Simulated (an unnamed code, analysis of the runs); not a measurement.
# Scatterers in a linear C chain, part 5 of 5

Which defect blocks the current most, and in which spin?

unnamed code; DFT LDA, plane waves, PAW; relaxation of a chain's period (the session's first sound run).

So far, transmission at the energy nearest the Fermi level, one spin: step 5 (the open system, 18 atoms, defect HH set into the chain) 0.0329; step 8 (transmission between the leads, 17 atoms, defect H set into the chain) 0.168; step 11 (transmission between the leads, 16 atoms, defect one C replaced by N) 1.84.

## Step 12: Landauer integrals, 16 atoms

This step: Landauer integrals over the computed T(E), interpolated linearly between its energies (analysis of the runs above).

This step gave:

* conductance at 300 K, interpolated from T(E): 1.840 G₀
* thermopower at 300 K: 0.3297 μV/K
* Lorenz number over L0: 0.9993

T(E) held rigid; rough near sharp steps of T(E). Table of conductance at 300 K by shift of the leads' level:

shift of the leads' level (eV), conductance at 300 K (G₀) and a bar from the least value:
```
    -1.65       1.89 #############################
    -1.55       1.89 ##############################
    -1.45       1.90 ##############################
    -1.40       1.90 ##############################
    -1.30       1.90 ##############################
    -1.20       1.90 ##############################
    -1.10       1.90 ##############################
    -1.05       1.90 ##############################
    -0.95       1.89 #############################
    -0.85       1.89 #############################
    -0.75       1.89 ############################
    -0.65       1.88 ###########################
    -0.60       1.88 ###########################
    -0.50       1.88 #########################
    -0.40       1.87 ########################
    -0.30       1.86 #######################
    -0.20       1.86 #####################
    -0.15       1.85 ####################
    -0.05       1.84 ##################
     0.05       1.84 ################
     0.15       1.83 ###############
     0.20       1.82 ##############
     0.30       1.81 ############
     0.40       1.81 ##########
     0.50       1.80 ########
     0.60       1.79 ######
     0.65       1.79 ######
     0.75       1.78 ####
     0.85       1.78 ###
     0.95       1.77 ##
     1.05       1.77 #
     1.10       1.77 #
     1.20       1.76 
     1.30       1.76 
     1.40       1.76 
     1.45       1.76 
     1.55       1.76 
     1.65       1.77 #
```

T(E) held rigid; rough near sharp steps of T(E). Table of thermopower at 300 K by shift of the leads' level:

shift of the leads' level (eV), thermopower at 300 K (μV/K) and a bar from the least value:
```
    -1.65     -0.062 ###
    -1.55     -0.048 ####
    -1.40     -0.023 #####
    -1.30     -0.003 #######
    -1.20      0.019 ########
    -1.10      0.043 ##########
    -0.95      0.084 #############
    -0.85      0.113 ###############
    -0.75      0.142 #################
    -0.65      0.173 ###################
    -0.50      0.218 ######################
    -0.40      0.246 ########################
    -0.30      0.273 #########################
    -0.15      0.306 ############################
    -0.05      0.323 #############################
     0.05      0.335 ##############################
     0.15      0.341 ##############################
     0.30      0.339 ##############################
     0.40      0.329 #############################
     0.50      0.313 ############################
     0.65      0.277 ##########################
     0.75      0.247 ########################
     0.85      0.212 #####################
     0.95      0.174 ###################
     1.10      0.112 ###############
     1.20      0.070 ############
     1.30      0.028 #########
     1.40     -0.013 ######
     1.55     -0.069 ##
     1.65     -0.103
```

The two levels move by half the bias each and T(E) is held rigid. Current from the zero-bias T(E) against bias:

```csv
bias (V),current from the zero-bias T(E) (μA)
0.000,0
0.100,14.3
0.200,28.5
0.300,42.8
0.400,57.0
0.500,71.3
0.600,85.5
0.700,99.8
0.800,114
0.900,128
1.000,143
1.100,157
1.200,171
1.300,185
1.400,199
1.500,214
1.600,228
1.700,242
1.800,256
1.900,270
2.000,285
```

The thermopower is 0.330 μV/K. The Lorenz ratio is 1.00, where the Wiedemann-Franz law gives 1. Moving the level by up to 0.1 eV either way gives 0.31 to 0.34 μV/K.

## Step 13: A repeat with changed settings

This step: DFT LDA, plane waves, PAW; transmission of a junction in a chain; changed: kpoints.mp_grid.grid = [1, 1, 2] (unnamed code).

System of this step: linear C chain, HH set into the chain. The cell holds 18 atoms: 16 C and 2 H. Cell: a = 7.500 Å, b = 7.500 Å, c = 21.876 Å, α = 90.0°, β = 90.0°, γ = 90.0°. Regions: held atoms, 7 atoms (7 C); free atoms, 11 atoms (9 C and 2 H). Vacuum lies along a and b. The structure's axis is c.

The atoms of the transmission run (HH set into the chain) are kept and the input is varied, to see whether the result depends on it. The ELF is not written this time.

File input.yaml:

```yaml
crystal:
  lattice:
    - [7.5, 0.0, 0.0]
    - [0.0, 7.5, 0.0]
    - [0.0, 0.0, 21.8761574274]
  atoms:
    - { symbol: C, position: [0.5, 0.5, 0.0] }
    - { symbol: C, position: [0.5, 0.5, 0.058301936] }
    - { symbol: C, position: [0.5, 0.5, 0.116603873] }
    - { symbol: C, position: [0.5, 0.5, 0.174905809] }
    - { symbol: C, position: [0.5, 0.5, 0.2305612149] }
    - { symbol: C, position: [0.5, 0.5, 0.2886715556] }
    - { symbol: C, position: [0.5, 0.5, 0.3439693885] }
    - { symbol: C, position: [0.5, 0.5, 0.4027546633] }
    - { symbol: C, position: [0.5, 0.5, 0.4572880861] }
    - { symbol: C, position: [0.5, 0.5, 0.5985254076] }
    - { symbol: C, position: [0.5, 0.5, 0.6530980208] }
    - { symbol: C, position: [0.5, 0.5, 0.7118094011] }
    - { symbol: C, position: [0.5, 0.5, 0.7672288012] }
    - { symbol: C, position: [0.5, 0.5, 0.825094191] }
    - { symbol: C, position: [0.5, 0.5, 0.883396127] }
    - { symbol: C, position: [0.5, 0.5, 0.941698064] }
    - { symbol: H, position: [0.5, 0.5, 0.503865471] }
    - { symbol: H, position: [0.5, 0.5, 0.5519496981] }
kpoints:
  mp_grid: { grid: [1, 1, 2] }
scf:
  occupations: { method: fermi_dirac, width: 0.05 }
hamiltonian:
  xc: lda
output:
  transmission:
    e_range: [-2, 2]
    de: 0.035
    kmesh: [1, 1]
    reduced_basis: true
    leads: [[15, 0]]
  dos: { projected: true, e_range: [-4, 3] }
  write_potential: true
  write_density: true
  volumetric_format: npy
```

Started as:

```
$ dft run input.yaml --threads 4 --pin off --max-ram 8192MiB --backend cpu --events-out ev --progress --plain --runs-dir out
```

Numbers of over 12 decimals in the logs are rounded to 6 here.

What it wrote:

```text
[...]
Crystal: 18 atoms, lattice volume = 1230.534 Å³
Basis set: ecut = 420 eV, 24089 PW (Γ)
Bands: 51, of which v1, the nominal top of the filled ones, is band 33 counted from 1 (32 counted from 0)
Symmetry: 8 space group operations
[...]
k-points: 2
[...]
SCF iter   1: F=—  HF=-3897.024970 eV  |F-HF|=—  |Δ(HF+E_count)|=         —  Δρ=5.38e-3  dr2=3.07e-1  ethr=1.77e-3  ⟨swp⟩=12.5  Hψ=681  notcnv=0  defer=9
[...]
SCF iter  12: F=-3896.998254 eV  HF=-3896.998254 eV  |F-HF|=3.37e-9  |Δ(HF+E_count)|=   1.33e-7  Δρ=1.88e-6  dr2=6.04e-8  ethr=1.52e-10  ⟨swp⟩=33.5  Hψ=664  notcnv=0
SCF 1 converged in 12 iterations: F = -3896.998254 eV  dr2 = 6.04e-8
[...]
transmission: 28 of 168 steps passed
transmission: 56 of 168 steps passed
[...]
transmission: 168 of 168 steps passed
[...]
SCF converged after 12 iterations
Free energy (F): -3896.998254 eV
[...]
Internal energy: -3896.998245 eV  (E = F + TS)
E sigma→0 (E₀):  -3896.998249 eV
Entropy (-TS):   -0.000009 eV (-0.001 meV/atom)
Fermi energy:    -3.927385 eV
[...]
--- Band table (eV) ---
  k-point 0: bands = [... 29 lower, -5.8438, -5.8438, -4.5639, -4.5639, -3.2947, -3.2947, -1.6246, -1.6246, ... 14 higher]
  k-point 1: bands = [... 29 lower, -5.7645, -5.7645, -4.6606, -4.6606, -3.1540, -3.1540, -1.8652, -1.8652, ... 14 higher]
--- Transmission ---
  basis      : 497 plane waves across, 28 finite elements along
  points     : 1, standing for a mesh of 1 x 1
[...]
filled         : 50.2 meV under the level at which it is neutral
    channels       : 2.000000e0 a spin
[...]
junction   : crystal 0 to crystal 0, -0.11 to 20.49 Å
    transmission   : 3.289028e-2 a spin
[...]
conductance    : 4.5396e12 S/m² at 300 K (4.5407e12 on every other energy)
[...]
resistance     : 2.1665e-1 Ω µm² beyond half of each lead's own
```

The job ended after 9 s (4 threads of AMD EPYC 9R14 (Zen 4), shared host; peak memory 1.1 GiB; 31 s of CPU time).

Residual by cycle:

cycle, log10 residual and a bar from the least value:
```
        1       -0.5 ############################
        2       -0.1 ##############################
        3       -0.4 #############################
        4       -1.8 #######################
        5       -1.8 #######################
        6       -2.8 ###################
        7       -3.7 ###############
        8       -4.8 ##########
        9       -5.6 #######
       10       -6.3 ####
       11       -6.8 ##
       12       -7.2
```

The run finished with changed settings (kpoints.mp_grid.grid = [1, 1, 2]); it serves as a test.

## Step 14: Outcome

| Property | Result |
| --- | --- |
| conductance of the perfect wire | 2.00 G₀ |
| conductance, HH set into the chain | 0.0329 G₀ |
| thermopower, HH set into the chain | -2.47 μV/K |
| conductance, H set into the chain | 0.168 G₀ |
| thermopower, H set into the chain | 0.455 μV/K |
| conductance, one C replaced by N | 1.84 G₀ |
| thermopower, one C replaced by N | 0.330 μV/K |

What this shows: The lowest conductance comes with HH set into the chain (0.0329 G₀) and the highest with one C replaced by N (1.84 G₀). With HH set into the chain, 2 % of the conductance of that run's own lead (2.00 G₀) is left, so it blocks most of the current. With H set into the chain, 8 % of the conductance of that run's own lead (2.00 G₀) is left, so it blocks most of the current. With one C replaced by N, 92 % of the conductance of that run's own lead (2.00 G₀) is left, so it scatters little at the Fermi level. Transport is coherent and elastic here: the atoms are frozen, so scattering by vibrations plays no part. The free region is short: held atoms still bear up to 5.6 eV/Å after a relaxation, and in that cell it isn't centred on the defect. A cell with an odd number of electrons ran without spin; a level of the scatterer near the Fermi level could split if spin were allowed. The lead's cell of one atom keeps the chain straight and evenly spaced; a zigzag or dimerised form may lie lower.

[Logs are printed without paths, hosts, clocks, repeated set-up lines and the standing remarks that a program may print on its own settings, such as how far it seeks lower states.]

[Hosts, paths, dates, database ids (printed as entryN), source tags and the programs' standing remarks are cut or masked in the printed files.]
